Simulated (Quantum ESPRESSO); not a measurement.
# ScAlN2 (P4/mmm): zone-centre phonons, part 2 of 3

Aim: the zone-centre modes of ScAlN2 (P4/mmm).

Quantum ESPRESSO 7.5; DFT LDA, scalar-relativistic, plane waves, GBRV ultrasoft pseudopotentials.

So far. Step 2 (A first look): A gap of 0.52 eV opens on this mesh, so the crystal is taken as an insulator; the start stands at -1.8 GPa. Step 4 (Ground state): The cell stands at -0.051 GPa, close enough for phonons. The relaxed cell has a = 3.011, c = 4.277 Å (conventional setting).

The structure was built from a prototype and need not be the compound's stable phase.

### Step 5. Linear response at Γ

At q = 0 one unit cell holds all displacements; symmetry groups them into irreducible representations that are solved one by one. The response to a field gives ε∞ and the Born charges, which polar modes need.

The input, ph.in:

```
phonons
&inputph
   prefix = 'x'
   outdir = './tmp'
   fildyn = 'g.dyn'
   tr2_ph = 1.0d-18
   epsil = .true.
/
0.000000000000 0.000000000000 0.000000000000
```

On the command line:

```sh
OMP_NUM_THREADS=1 mpirun -n 4 ph.x -nk 4 -in ph.in > ph.out
```

The program printed:

```text
[banners, grids, parts of the stress and lines that vanish by symmetry left out]
[banner, memory and clock lines left out]
Program PHONON v.7.5

     ./tmp/x.save/

     IMPORTANT: XC functional enforced from input :
     Exchange-correlation= PZ
                           (   1   1   0   0   0   0   0)
     Any further DFT definition will be discarded
     Please, verify this is what you really want

     G-vector sticks info

     Check: negative core charge=   -0.000001
     Reading collected, re-writing distributed wavefunctions in ./tmp/

     Number and degeneracy of irreps per q-point
       N         xq(1)         xq(2)         xq(3)   N irreps
       1   0.000000000   0.000000000   0.000000000       8
        1   1   1   1   2   2   2   2

     Calculation of q =    0.0000000   0.0000000   0.0000000

     phonons

     bravais-lattice index     =            6
     lattice parameter (alat)  =       5.6891  a.u.
     unit-cell volume          =     261.5691 (a.u.)^3
     number of atoms/cell      =            4
     number of atomic types    =            3
     kinetic-energy cut-off    =      50.0000  Ry
     charge density cut-off    =     300.0000  Ry
     convergence threshold     =      1.0E-18
     beta                      =       0.7000
     number of iterations used =            4
     Exchange-correlation= PZ
                           (   1   1   0   0   0   0   0)

     celldm(1)=    5.68913  celldm(2)=    0.00000  celldm(3)=    1.42053
     celldm(4)=    0.00000  celldm(5)=    0.00000  celldm(6)=    0.00000

     crystal axes: (cart. coord. in units of alat)
               a(1) = (  1.0000  0.0000  0.0000 )
               a(2) = (  0.0000  1.0000  0.0000 )
               a(3) = (  0.0000  0.0000  1.4205 )

     reciprocal axes: (cart. coord. in units 2 pi/alat)
               b(1) = (  1.0000  0.0000  0.0000 )
               b(2) = (  0.0000  1.0000  0.0000 )
               b(3) = (  0.0000  0.0000  0.7040 )

     Atoms inside the unit cell:

     Cartesian axes

     site n.  atom      mass           positions (alat units)
        1  Al     26.9815   tau(    1) = (    0.00000    0.00000    0.00000  )
        2  Sc     44.9559   tau(    2) = (    0.50000    0.50000    0.71026  )
        3  N      14.0070   tau(    3) = (    0.00000    0.00000    0.71026  )
        4  N      14.0070   tau(    4) = (    0.50000    0.50000    0.00000  )

     Computing dynamical matrix for
                    q = (   0.0000000   0.0000000   0.0000000 )

     17 Sym.Ops. (with q -> -q+G )

     G cutoff =  245.9536  (  23045 G-vectors)     FFT grid: ( 32, 32, 45)
     G cutoff =  163.9690  (  12513 G-vectors)  smooth grid: ( 25, 25, 40)
     number of k points=   140

     PseudoPot. # 1 for Al read from file:
     ./pseudo/Al.upf
     Pseudo is Ultrasoft + core correction, Zval =  3.0

     PseudoPot. # 2 for Sc read from file:
     ./pseudo/Sc.upf
     Pseudo is Ultrasoft + core correction, Zval = 11.0

     PseudoPot. # 3 for N  read from file:
     ./pseudo/N.upf
     Pseudo is Ultrasoft + core correction, Zval =  5.0

     Mode symmetry, D_4h(4/mmm) point group:

     Electric field:
     Dielectric constant
     Born effective charges as d Force / d E

     Atomic displacements:
     There are    8 irreducible representations

     Representation     1      1 modes -  To be done

     Representation     2      1 modes -  To be done

     Representation     3      1 modes -  To be done

     Representation     4      1 modes -  To be done

     Representation     5      2 modes -  To be done

     Representation     6      2 modes -  To be done

     Representation     7      2 modes -  To be done

     Representation     8      2 modes -  To be done

     Alpha used in Ewald sum =   2.8000

     Electric Fields Calculation

      iter #   1   av.it.:   8.4
      thresh= 1.000E-02 alpha_mix =  0.700 |ddv_scf|^2 =  1.251E-07

      [... iterations left out ...]
      iter #   9   av.it.:  15.2
      thresh= 3.848E-10 alpha_mix =  0.700 |ddv_scf|^2 =  3.053E-19

     End of electric fields calculation

          Dielectric constant in cartesian axis

          (      12.439816971       0.000000000       0.000000000 )
          (       0.000000000      12.439816971       0.000000000 )
          (       0.000000000       0.000000000       7.671484937 )

          Effective charges (d Force / dE) in cartesian axis without acoustic sum rule applied (asr)

           atom    1  Al    Mean Z*:        3.10491
      Ex  (        3.07112        0.00000        0.00000 )
      Ey  (        0.00000        3.07112        0.00000 )
      Ez  (        0.00000        0.00000        3.17249 )
           atom    2  Sc    Mean Z*:        4.74236
      Ex  (        5.05644        0.00000        0.00000 )
      Ey  (        0.00000        5.05644        0.00000 )
      Ez  (        0.00000        0.00000        4.11419 )
           atom    3  N     Mean Z*:       -4.47213
      Ex  (       -5.02103        0.00000        0.00000 )
      Ey  (        0.00000       -5.02103        0.00000 )
      Ez  (        0.00000        0.00000       -3.37433 )
           atom    4  N     Mean Z*:       -3.39761
      Ex  (       -3.13765        0.00000        0.00000 )
      Ey  (        0.00000       -3.13765        0.00000 )
      Ez  (        0.00000        0.00000       -3.91754 )

          Effective charges Sum: Mean:       -0.02247
             -0.03112        0.00000        0.00000
              0.00000       -0.03112        0.00000
              0.00000        0.00000       -0.00518

          Effective charges (d Force / dE) in cartesian axis with asr applied:
           atom    1  Al    Mean Z*:        3.11053
      E*x (        3.07890        0.00000        0.00000 )
      E*y (        0.00000        3.07890        0.00000 )
      E*z (        0.00000        0.00000        3.17379 )
           atom    2  Sc    Mean Z*:        4.74798
      E*x (        5.06422        0.00000        0.00000 )
      E*y (        0.00000        5.06422        0.00000 )
      E*z (        0.00000        0.00000        4.11549 )
           atom    3  N     Mean Z*:       -4.46651
      E*x (       -5.01325        0.00000        0.00000 )
      E*y (        0.00000       -5.01325        0.00000 )
      E*z (        0.00000        0.00000       -3.37304 )
           atom    4  N     Mean Z*:       -3.39199
      E*x (       -3.12987        0.00000        0.00000 )
      E*y (        0.00000       -3.12987        0.00000 )
      E*z (        0.00000        0.00000       -3.91624 )

     Representation #   1 mode #   1

     Self-consistent Calculation

      iter #   1   av.it.:   6.2
      thresh= 1.000E-02 alpha_mix =  0.700 |ddv_scf|^2 =  1.133E-06

      [... iterations left out ...]
      iter #   9   av.it.:  12.8
      thresh= 1.608E-10 alpha_mix =  0.700 |ddv_scf|^2 =  3.613E-20

     End of self-consistent calculation

     Convergence has been achieved

     Representation #   2 mode #   2

     Self-consistent Calculation

      iter #   1   av.it.:   7.8
      thresh= 1.000E-02 alpha_mix =  0.700 |ddv_scf|^2 =  1.800E-05

      [... iterations left out ...]
      iter #   9   av.it.:  13.5
      thresh= 3.914E-10 alpha_mix =  0.700 |ddv_scf|^2 =  7.729E-20

     End of self-consistent calculation

     Convergence has been achieved

     Representation #   3 mode #   3

     Self-consistent Calculation

      iter #   1   av.it.:   7.8
      thresh= 1.000E-02 alpha_mix =  0.700 |ddv_scf|^2 =  1.800E-05

      [... iterations left out ...]
      iter #   9   av.it.:  13.4
      thresh= 3.748E-10 alpha_mix =  0.700 |ddv_scf|^2 =  9.737E-20

     End of self-consistent calculation

     Convergence has been achieved

     Representation #   4 mode #   4

     Self-consistent Calculation

[...]
[... iterations left out ...]
[...]
End of self-consistent calculation

     Convergence has been achieved

     Representation #   5 modes #   5   6

     Self-consistent Calculation

[...]
[... iterations left out ...]
[...]
End of self-consistent calculation

     Convergence has been achieved

     Representation #   6 modes #   7   8

     Self-consistent Calculation

[...]
[... iterations left out ...]
[...]
End of self-consistent calculation

     Convergence has been achieved

     Representation #   7 modes #   9  10

     Self-consistent Calculation

      iter #   1   av.it.:   7.3
      thresh= 1.000E-02 alpha_mix =  0.700 |ddv_scf|^2 =  1.001E-06

      [... iterations left out ...]
      iter #   8   av.it.:  14.5
      thresh= 7.009E-10 alpha_mix =  0.700 |ddv_scf|^2 =  4.019E-19

     End of self-consistent calculation

     Convergence has been achieved

     Representation #   8 modes #  11  12

     Self-consistent Calculation

      iter #   1   av.it.:   4.8
      thresh= 1.000E-02 alpha_mix =  0.700 |ddv_scf|^2 =  2.834E-08

      [... iterations left out ...]
      iter #   8   av.it.:  14.0
      thresh= 3.411E-10 alpha_mix =  0.700 |ddv_scf|^2 =  1.397E-19

     End of self-consistent calculation

     Convergence has been achieved

     Number of q in the star =    1
     List of q in the star:
          1   0.000000000   0.000000000   0.000000000

          Dielectric constant in cartesian axis

          (      12.439816971       0.000000000       0.000000000 )
          (       0.000000000      12.439816971       0.000000000 )
          (       0.000000000       0.000000000       7.671484937 )

          Effective charges (d Force / dE) in cartesian axis without acoustic sum rule applied (asr)

           atom    1  Al    Mean Z*:        3.10491
      Ex  (        3.07112        0.00000        0.00000 )
      Ey  (        0.00000        3.07112        0.00000 )
      Ez  (        0.00000        0.00000        3.17249 )
           atom    2  Sc    Mean Z*:        4.74236
      Ex  (        5.05644        0.00000        0.00000 )
      Ey  (        0.00000        5.05644        0.00000 )
      Ez  (        0.00000        0.00000        4.11419 )
           atom    3  N     Mean Z*:       -4.47213
      Ex  (       -5.02103        0.00000        0.00000 )
      Ey  (        0.00000       -5.02103        0.00000 )
      Ez  (        0.00000        0.00000       -3.37433 )
           atom    4  N     Mean Z*:       -3.39761
      Ex  (       -3.13765        0.00000        0.00000 )
      Ey  (        0.00000       -3.13765        0.00000 )
      Ez  (        0.00000        0.00000       -3.91754 )

          Effective charges Sum: Mean:       -0.02247
             -0.03112        0.00000        0.00000
              0.00000       -0.03112        0.00000
              0.00000        0.00000       -0.00518

          Effective charges (d Force / dE) in cartesian axis with asr applied:
           atom    1  Al    Mean Z*:        3.11053
      E*x (        3.07890        0.00000        0.00000 )
      E*y (        0.00000        3.07890        0.00000 )
      E*z (        0.00000        0.00000        3.17379 )
           atom    2  Sc    Mean Z*:        4.74798
      E*x (        5.06422        0.00000        0.00000 )
      E*y (        0.00000        5.06422        0.00000 )
      E*z (        0.00000        0.00000        4.11549 )
           atom    3  N     Mean Z*:       -4.46651
      E*x (       -5.01325        0.00000        0.00000 )
      E*y (        0.00000       -5.01325        0.00000 )
      E*z (        0.00000        0.00000       -3.37304 )
           atom    4  N     Mean Z*:       -3.39199
      E*x (       -3.12987        0.00000        0.00000 )
      E*y (        0.00000       -3.12987        0.00000 )
      E*z (        0.00000        0.00000       -3.91624 )

     Diagonalizing the dynamical matrix

     q = (    0.000000000   0.000000000   0.000000000 )

 **************************************************************************
     freq (    1) =      -0.286267 [THz] =      -9.548847 [cm-1]
     freq (    2) =      -0.286267 [THz] =      -9.548847 [cm-1]
     freq (    3) =      -0.284089 [THz] =      -9.476180 [cm-1]
     freq (    4) =       5.999288 [THz] =     200.114698 [cm-1]
     freq (    5) =       6.684606 [THz] =     222.974470 [cm-1]
     freq (    6) =       6.684606 [THz] =     222.974470 [cm-1]
     freq (    7) =       8.052677 [THz] =     268.608392 [cm-1]
     freq (    8) =       8.052677 [THz] =     268.608392 [cm-1]
     freq (    9) =      11.395192 [THz] =     380.102683 [cm-1]
     freq (   10) =      14.706793 [THz] =     490.565807 [cm-1]
     freq (   11) =      14.706793 [THz] =     490.565807 [cm-1]
     freq (   12) =      19.406782 [THz] =     647.340576 [cm-1]
 **************************************************************************

     Mode symmetry, D_4h(4/mmm) point group:

     freq (   1-   2) =         -9.5  [cm-1]   --> E_u  X_5' M_5'  I
     freq (   3-   3) =         -9.5  [cm-1]   --> A_2u X_4' M_4'  I
     freq (   4-   4) =        200.1  [cm-1]   --> A_2u X_4' M_4'  I
     freq (   5-   6) =        223.0  [cm-1]   --> E_u  X_5' M_5'  I
     freq (   7-   8) =        268.6  [cm-1]   --> E_u  X_5' M_5'  I
     freq (   9-   9) =        380.1  [cm-1]   --> A_2u X_4' M_4'  I
     freq (  10-  11) =        490.6  [cm-1]   --> E_u  X_5' M_5'  I
     freq (  12-  12) =        647.3  [cm-1]   --> A_2u X_4' M_4'  I
```

Run time: 8.1 min. Hardware: 4 MPI ranks of Intel Xeon at 2.70GHz, shared host; 32 min of CPU time.

This step gave:

```
miss of the charge sum rule                                       : 0.03112 e
largest acoustic frequency at the zone centre before the sum rule : -9.55 cm⁻¹
highest optical zone-centre mode (no LO-TO term)                  : 647.3 cm⁻¹
lowest optical zone-centre mode                                   : 200.1 cm⁻¹
mean high-frequency dielectric constant                           : 10.85
largest Born charge in size (third of the trace)                  : 4.742 e
```

Born charge (rows field, columns displacement), before the sum rule (e), principal values of the symmetric part by kind of site:

| atom | atoms with these values | low | middle | high | mean |
| --- | --- | --- | --- | --- | --- |
| Al1 | 1 | 3.07 | 3.07 | 3.17 | 3.10 |
| Sc2 | 1 | 4.11 | 5.06 | 5.06 | 4.74 |
| N3 | 1 | -5.02 | -5.02 | -3.37 | -4.47 |
| N4 | 1 | -3.92 | -3.14 | -3.14 | -3.40 |

In full for Sc2:

```
5.06 0.00 0.00
0.00 5.06 0.00
0.00 0.00 4.11
```

High-frequency dielectric tensor:

```
12.44  0.00  0.00
 0.00 12.44  0.00
 0.00  0.00  7.67
```

The acoustic modes at Γ come out as far as 9.6 cm⁻¹ from zero, where they should vanish, a small numerical error; the Born charges miss their sum rule by 0.031 e, which is fair.

### Step 6. Modes with the sum rule

A rigid shift of the crystal must cost nothing, but grids and finite bases break this; the acoustic sum rule is imposed before the matrix is diagonalised again. With Born charges the intensities follow, and the static dielectric tensor.

The input, dynmat.in:

```
&input
   fildyn = 'g.dyn'
   asr = 'crystal'
   fileig = 'dynmat.eig'
   lperm = .true.
/
```

On the command line:

```sh
dynmat.x -in dynmat.in > dynmat.out
```

The program printed:

```text
[banner, memory and clock lines left out]
Program DYNMAT v.7.5

     Reading Dynamical Matrix from file g.dyn
     ...Force constants read
     ...epsilon and Z* read
     Acoustic Sum Rule: || Z*(ASR) - Z*(orig)|| =    2.215894E-02
     Acoustic Sum Rule: ||dyn(ASR) - dyn(orig)||=    3.715926E-04
     A direction for q was not specified:TO-LO splitting will be absent

     Polarizability (A^3 units)
     multiply by 0.233456 for Clausius-Mossotti correction
        35.285724    0.000000    0.000000
         0.000000   35.285724    0.000000
         0.000000    0.000000   20.577967

     IR activities are in (D/A)^2/amu units

# mode   [cm-1]    [THz]      IR
    1     -0.00   -0.0000    0.0000
    2     -0.00   -0.0000    0.0000
    3      0.00    0.0000    0.0000
    4    200.09    5.9985   41.2784
    5    222.95    6.6840   24.8311
    6    222.95    6.6840   24.8311
    7    268.57    8.0514   16.2283
    8    268.57    8.0514   16.2283
    9    380.11   11.3954    6.1418
   10    490.57   14.7068   37.7394
   11    490.57   14.7068   37.7394
   12    647.34   19.4067   13.8865

Electronic dielectric permittivity tensor (relative, adimensional)
        12.439817    0.000000    0.000000
         0.000000   12.439817    0.000000
         0.000000    0.000000    7.671485

 ... with zone-center polar mode contributions
        60.936151   -0.000000   -0.000000
        -0.000000   60.936151    0.000000
        -0.000000    0.000000   68.568549

[end of the log left out, with the tail of the file of modes that dynmat.x writes under the same name]
```

Elapsed: 0.73 s, on 1 thread.

This step gave:

```
mean static dielectric constant : 63.48
```

Unit eigenvectors of the mass-weighted matrix after the sum rule; no LO-TO term. The modes at Γ (shares of kinetic energy by element, %):

| mode | frequency (cm⁻¹) | symmetry | Al % | Sc % | N % |
| --- | --- | --- | --- | --- | --- |
| 1 | 0.0 | acoustic | 27 | 45 | 28 |
| 2 | 0.0 | acoustic | 27 | 45 | 28 |
| 3 | 0.0 | acoustic | 27 | 45 | 28 |
| 4 | 200.1 | A2u | 36 | 1 | 63 |
| 5 | 223.0 | Eu | 58 | 3 | 40 |
| 6 | 223.0 | Eu | 58 | 3 | 40 |
| 7 | 268.6 | Eu | 14 | 44 | 41 |
| 8 | 268.6 | Eu | 14 | 44 | 41 |
| 9 | 380.1 | A2u | 35 | 52 | 14 |
| 10 | 490.6 | Eu | 1 | 8 | 91 |
| 11 | 490.6 | Eu | 1 | 8 | 91 |
| 12 | 647.3 | A2u | 2 | 3 | 95 |

Displacements in mode 4 (200.1 cm⁻¹), the largest set to 1:
```
Al1  0.00  0.00 -0.56
Sc2  0.00  0.00 -0.06
N3   0.00  0.00  1.00
N4   0.00  0.00  0.29
```

Displacements in mode 11 (490.6 cm⁻¹), the largest set to 1:
```
Al1 -0.08  0.03  0.00
Sc2 -0.18  0.06  0.00
N3   1.00 -0.34  0.00
N4  -0.29  0.10  0.00
```

Degenerate modes summed, no LO-TO term. Infrared lines, with heights relative to the strongest:

| position (cm⁻¹) | lines merged | label | IR intensity, relative |
| --- | --- | --- | --- |
| 200 | 1 | A2u | 55 |
| 223 | 2 | Eu | 66 |
| 269 | 2 | Eu | 43 |
| 380 | 1 | A2u | 8.1 |
| 491 | 2 | Eu | 100 |
| 647 | 1 | A2u | 18 |

Static dielectric tensor (ions relaxed, fixed cell):

```
60.94  0.00  0.00
 0.00 60.94  0.00
 0.00  0.00 68.57
```

The rule moves no optical mode by more than 0.1 cm⁻¹.

### Step 7. Sum rules set otherwise (asr simple)

The rule can be imposed in more than one way; the choices should agree where the raw error is small.

The input, dynmat.in:

```
&input
   fildyn = 'g.dyn'
   asr = 'simple'
   fileig = 'dynmat.eig'
   lperm = .true.
/
```

On the command line:

```sh
dynmat.x -in dynmat.in > dynmat.out
```

The program printed:

```text
[banner, memory and clock lines left out]
Program DYNMAT v.7.5

     Reading Dynamical Matrix from file g.dyn
     ...Force constants read
     ...epsilon and Z* read
     A direction for q was not specified:TO-LO splitting will be absent

     Polarizability (A^3 units)
     multiply by 0.233456 for Clausius-Mossotti correction
        35.285724    0.000000    0.000000
         0.000000   35.285724    0.000000
         0.000000    0.000000   20.577967

     IR activities are in (D/A)^2/amu units

# mode   [cm-1]    [THz]      IR
    1     -0.00   -0.0000    0.0000
    2     -0.00   -0.0000    0.0000
    3     -0.00   -0.0000    0.0000
    4    200.38    6.0073   41.2785
    5    223.15    6.6898   24.8392
    6    223.15    6.6898   24.8392
    7    268.74    8.0568   16.2094
    8    268.74    8.0568   16.2094
    9    380.22   11.3987    6.1413
   10    490.68   14.7101   37.7504
   11    490.68   14.7101   37.7504
   12    647.42   19.4092   13.8869

Electronic dielectric permittivity tensor (relative, adimensional)
        12.439817    0.000000    0.000000
         0.000000   12.439817    0.000000
         0.000000    0.000000    7.671485

 ... with zone-center polar mode contributions
        60.865554    0.000000   -0.000000
         0.000000   60.865554   -0.000000
        -0.000000   -0.000000   68.400000

0 [cm-1]
[end of the log left out, with the tail of the file of modes that dynmat.x writes under the same name]
```

Wall time 0.73 s (1 thread).

Read from the output:

```yaml
highest_optical_zone_centre_mode_no_lo_to_term: 647.4 cm⁻¹
lowest_optical_zone_centre_mode: 200.4 cm⁻¹
mean_static_dielectric_constant: 63.38
```

Zone-centre frequencies as printed; negative means imaginary. Modes:

| mode | frequency (cm⁻¹) |
| --- | --- |
| 1 | 0 |
| 2 | 0 |
| 3 | 0 |
| 4 | 200.4 |
| 5 | 223.2 |
| 6 | 223.2 |
| 7 | 268.7 |
| 8 | 268.7 |
| 9 | 380.2 |
| 10 | 490.7 |
| 11 | 490.7 |
| 12 | 647.4 |

Against the first rule no mode moves by more than 0.3 cm⁻¹.

(Continued in part 3 of 3.)

[Host names and launcher messages were left out of these logs when they were recorded.]

[Logs are printed without paths, hosts, clocks, repeated set-up lines and the standing remarks that a program may print on its own settings, such as how far it seeks lower states.]

[Hosts, paths, dates, database ids (printed as entryN), source tags and the programs' standing remarks are cut or masked in the printed files.]
